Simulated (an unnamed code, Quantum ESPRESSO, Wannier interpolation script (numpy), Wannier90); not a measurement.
# free-standing triangular Re monolayer, spacing 3.069 A: intrinsic Hall effects, part 2 of 3

Wanted: a Wannier model of free-standing triangular Re monolayer, spacing 3.069 A with spin–orbit coupling, checked against the run, and its Hall response.

Quantum ESPRESSO and Wannier90; PBE, plane waves, spinors with spin–orbit coupling; Wannier interpolation.

So far. Step 2 (SCF on spinors): The run ends ferromagnetic, in the typed pattern.

### Step 7. Check of the interpolation

Level of this step: PBE plane-wave DFT on spinors with spin-orbit coupling, PseudoDojo norm-conserving fully relativistic potentials; Wannier interpolation (Wannier90).

Before any sum the model is held against the path.

The input, w.win:

```
(the same file with)
geninterp = true
```

The run is started by

```sh
$ OMP_NUM_THREADS=1 postw90.x w > geninterp.out
```

The log of the run:

```text
[excerpt: banners, tables of k-points and intermediate centres left out]
                                    SYSTEM
                                    ------
                              Lattice Vectors (Ang)
                    a_1     3.069000   0.000000   0.000000
                    a_2    -1.534500   2.657832   0.000000
                    a_3     0.000000   0.000000  14.000000
                   Unit Cell Volume:     114.19641  (Ang^3)
                        Reciprocal-Space Vectors (Ang^-1)
                    b_1     2.047307   1.182013  -0.000000
                    b_2     0.000000   2.364027   0.000000
                    b_3     0.000000  -0.000000   0.448799
 *----------------------------------------------------------------------------*
 |   Site       Fractional Coordinate          Cartesian Coordinate (Ang)     |
 +----------------------------------------------------------------------------+
 | re   1   0.00000   0.00000   0.50000   |    0.00000   0.00000   7.00000    |
 *----------------------------------------------------------------------------*
 *-------------------------------- POSTW90 -----------------------------------*
 |  Number of Wannier Functions               :                18             |
 |  Number of electrons per state             :                 1             |
 |  Scissor shift applied to conduction bands :             0.000             |
 |  Number of valence bands                   :       not defined             |
 |  Fermi energy (eV)                         :             0.000             |
 |  Output verbosity (1=low, 5=high)          :                 1             |
 |  Timing Level (1=low, 5=high)              :                 1             |
 |  Optimisation (0=memory, 3=speed)          :                 3             |
[... cut ...]
 *----------------------------------------------------------------------------*
 *----------------------------------------------------------------------------*
 *------------------------Generic Band Interpolation--------------------------*
 |  Compute Properties at given k-points      :                 T             |
 |  Calculate band gradients                  :                 F             |
 |  Write data into a single file             :                 T             |
 *----------------------------------------------------------------------------*
 *---------------------------------- K-MESH ----------------------------------*
 +----------------------------------------------------------------------------+
 |                    Distance to Nearest-Neighbour Shells                    |
 |                    ------------------------------------                    |
 |          Shell             Distance (Ang^-1)          Multiplicity         |
 |          -----             -----------------          ------------         |
 +----------------------------------------------------------------------------+
 | The b-vectors are chosen automatically                                     |
 | The following shells are used:                       1,  2                 |
 +----------------------------------------------------------------------------+
 |                        Shell   # Nearest-Neighbours                        |
 |                        -----   --------------------                        |
 |                          1               2                                 |
 |                          2               6                                 |
 +----------------------------------------------------------------------------+
 | Completeness relation is fully satisfied [Eq. (B1), PRB 56, 12847 (1997)]  |
 +----------------------------------------------------------------------------+
 |                  b_k Vectors (Ang^-1) and Weights (Ang^2)                  |
 |                  ----------------------------------------                  |
 |            No.         b_k(x)      b_k(y)      b_k(z)        w_b           |
 |            ---        --------------------------------     --------        |
 +----------------------------------------------------------------------------+
 |                           b_k Directions (Ang^-1)                          |
 |                           -----------------------                          |
 |            No.           x           y           z                         |
 |            ---        --------------------------------                     |
 +----------------------------------------------------------------------------+
 Reading restart information from file w.chk :
 written on   at 20:52:02 ... done
 *---------------------------------------------------------------------------*
 |                      Generic Band Interpolation routines                  |
 *---------------------------------------------------------------------------*
 |                                All done.                                  |
 *---------------------------------------------------------------------------*
 All done: postw90 exiting
```

Hardware: 1 MPI rank of Arm Neoverse V2, shared host.

Wannier model against the run's bands. The electronic bands at the labelled points (eV, zero at the Fermi level; # counts the bands kept):

```csv
point,#4,#5,#6,#7,#8,#9,#10,#11
Γ,-1.28,-0.70,-0.51,-0.34,0.10,0.80,0.81,1.12
halfway,-1.37,-1.36,-0.98,-0.36,0.26,0.50,0.79,1.22
M,-1.45,-0.76,0.14,1.21,1.34,1.60,1.98,2.36
halfway,-1.24,-0.66,-0.40,-0.10,0.45,0.66,1.39,4.46
K,-1.29,-0.98,-0.79,-0.76,-0.27,-0.18,1.47,4.52
halfway,-1.53,-1.36,-1.28,-0.52,0.11,0.84,1.07,1.34
Γ,-1.28,-0.70,-0.51,-0.34,0.10,0.80,0.81,1.12
```

The same for DFT:

```csv
point,#4,#5,#6,#7,#8,#9,#10,#11
Γ,-1.28,-0.70,-0.51,-0.34,0.10,0.80,0.81,1.12
M,-1.42,-0.75,0.15,1.19,1.35,1.55,1.90,2.37
K,-1.32,-0.98,-0.83,-0.77,-0.28,-0.20,1.46,4.41
Γ,-1.28,-0.70,-0.51,-0.34,0.10,0.80,0.81,1.12
```

This step gave:

```yaml
miss_along_the_path_near_the_fermi_energy_r_m_s: 0.0216 eV
miss_along_the_path_near_the_fermi_energy_largest: 0.1336 eV
```

### Step 8. Hall conductivity by postw90

postw90 sums the same curvature point by point at zero temperature, here on a coarse mesh as a check of size and sign.

The input, w.win:

```
(the same file with)
berry = true
berry_task = ahc
berry_kmesh = 60 60 1
berry_curv_adpt_kmesh = 3
berry_curv_adpt_kmesh_thresh = 200
fermi_energy_min = -2.2008
fermi_energy_max = -0.2008
fermi_energy_step = 0.1
```

The run is started by

```sh
$ OMP_NUM_THREADS=1 mpirun -n 2 postw90.x w > ahc.out
```

The log of the run:

```text
[excerpt: banners, tables of k-points and intermediate centres left out]
                                    SYSTEM
                                    ------
                              Lattice Vectors (Ang)
                    a_1     3.069000   0.000000   0.000000
                    a_2    -1.534500   2.657832   0.000000
                    a_3     0.000000   0.000000  14.000000
                   Unit Cell Volume:     114.19641  (Ang^3)
                        Reciprocal-Space Vectors (Ang^-1)
                    b_1     2.047307   1.182013  -0.000000
                    b_2     0.000000   2.364027   0.000000
                    b_3     0.000000  -0.000000   0.448799
 *----------------------------------------------------------------------------*
 |   Site       Fractional Coordinate          Cartesian Coordinate (Ang)     |
 +----------------------------------------------------------------------------+
 | re   1   0.00000   0.00000   0.50000   |    0.00000   0.00000   7.00000    |
 *----------------------------------------------------------------------------*
 *-------------------------------- POSTW90 -----------------------------------*
 |  Number of Wannier Functions               :                18             |
 |  Number of electrons per state             :                 1             |
 |  Scissor shift applied to conduction bands :             0.000             |
 |  Number of valence bands                   :       not defined             |
 |  Fermi energy     :      21 steps from   -2.201 to   -0.201 eV             |
 |  Output verbosity (1=low, 5=high)          :                 1             |
 |  Timing Level (1=low, 5=high)              :                 1             |
 |  Optimisation (0=memory, 3=speed)          :                 3             |
[... cut ...]
 ==========    -0.0000     0.0000  -493.1557
 Fermi energy (ev):   -1.2008
  Points triggering refinement:    0( 0.00%)
 AHC (S/cm)       x          y          z
 ==========    -0.0000    -0.0000  -695.2291
 Fermi energy (ev):   -1.1008
  Points triggering refinement:    0( 0.00%)
 AHC (S/cm)       x          y          z
 ==========     0.0000    -0.0000  -272.0661
 Fermi energy (ev):   -1.0008
  Points triggering refinement:    6( 0.17%)
 AHC (S/cm)       x          y          z
 ==========    -0.0000    -0.0000   839.0006
 Fermi energy (ev):   -0.9008
  Points triggering refinement:    0( 0.00%)
 AHC (S/cm)       x          y          z
 ==========    -0.0000    -0.0000  -106.4974
 Fermi energy (ev):   -0.8008
  Points triggering refinement:    0( 0.00%)
 AHC (S/cm)       x          y          z
 ==========    -0.0000     0.0000  -235.8572
 Fermi energy (ev):   -0.7008
  Points triggering refinement:    0( 0.00%)
 AHC (S/cm)       x          y          z
 ==========    -0.0000     0.0000  -293.2293
 Fermi energy (ev):   -0.6008
  Points triggering refinement:    0( 0.00%)
 AHC (S/cm)       x          y          z
 ==========    -0.0000     0.0000  -228.1956
 Fermi energy (ev):   -0.5008
  Points triggering refinement:    0( 0.00%)
 AHC (S/cm)       x          y          z
 ==========    -0.0000     0.0000   -84.0312
 Fermi energy (ev):   -0.4008
  Points triggering refinement:    6( 0.17%)
 AHC (S/cm)       x          y          z
 ==========    -0.0000     0.0000   343.3528
 Fermi energy (ev):   -0.3008
  Points triggering refinement:    0( 0.00%)
 AHC (S/cm)       x          y          z
 ==========    -0.0000     0.0000  -108.7935
 Fermi energy (ev):   -0.2008
  Points triggering refinement:    0( 0.00%)
 AHC (S/cm)       x          y          z
 ==========    -0.0000     0.0000  -418.4290
 All done: postw90 exiting
```

T = 0 K, mesh [60, 60, 1]. Table of anomalous Hall conductivity, xy by shift of the Fermi energy, zero at the Fermi energy typed for the model:

```csv
shift of the Fermi energy (eV),"anomalous Hall conductivity, xy (e²/h)"
-1.000,3.19
-0.900,0.985
-0.800,0.314
-0.700,-1.08
-0.600,-0.737
-0.500,-0.437
-0.400,-0.512
-0.300,-1.13
-0.200,-1.39
-0.100,-1.78
0.000,-2.51
0.100,-0.983
0.200,3.03
0.300,-0.385
0.400,-0.852
0.500,-1.06
0.600,-0.825
0.700,-0.304
0.800,1.24
0.900,-0.393
1.000,-1.51
```

The scan is centred on the Fermi energy typed for the model. At zero temperature and on this coarse mesh it is a rough check: at zero shift it gives -2.512 against -2.543 from the script's dense sum.

(Part 2 of 3 ends here.)

[Logs and program files are shortened in this print: banners, set-up blocks, solver, clock and traceback lines can be left out without a mark of their own.]

[Logs are printed without paths, hosts, clocks, repeated set-up lines and the standing remarks that a program may print on its own settings, such as how far it seeks lower states.]

[Hosts, paths, dates, database ids (printed as entryN), source tags and the programs' standing remarks are cut or masked in the printed files.]

[Where a cell is said to come from a database of computed structures, the database is the Materials Project.]

[Lattice constants of own cells that a recipe calls measured were typed without a cited source.]

[This study's Quantum ESPRESSO runs used version 7.5.]
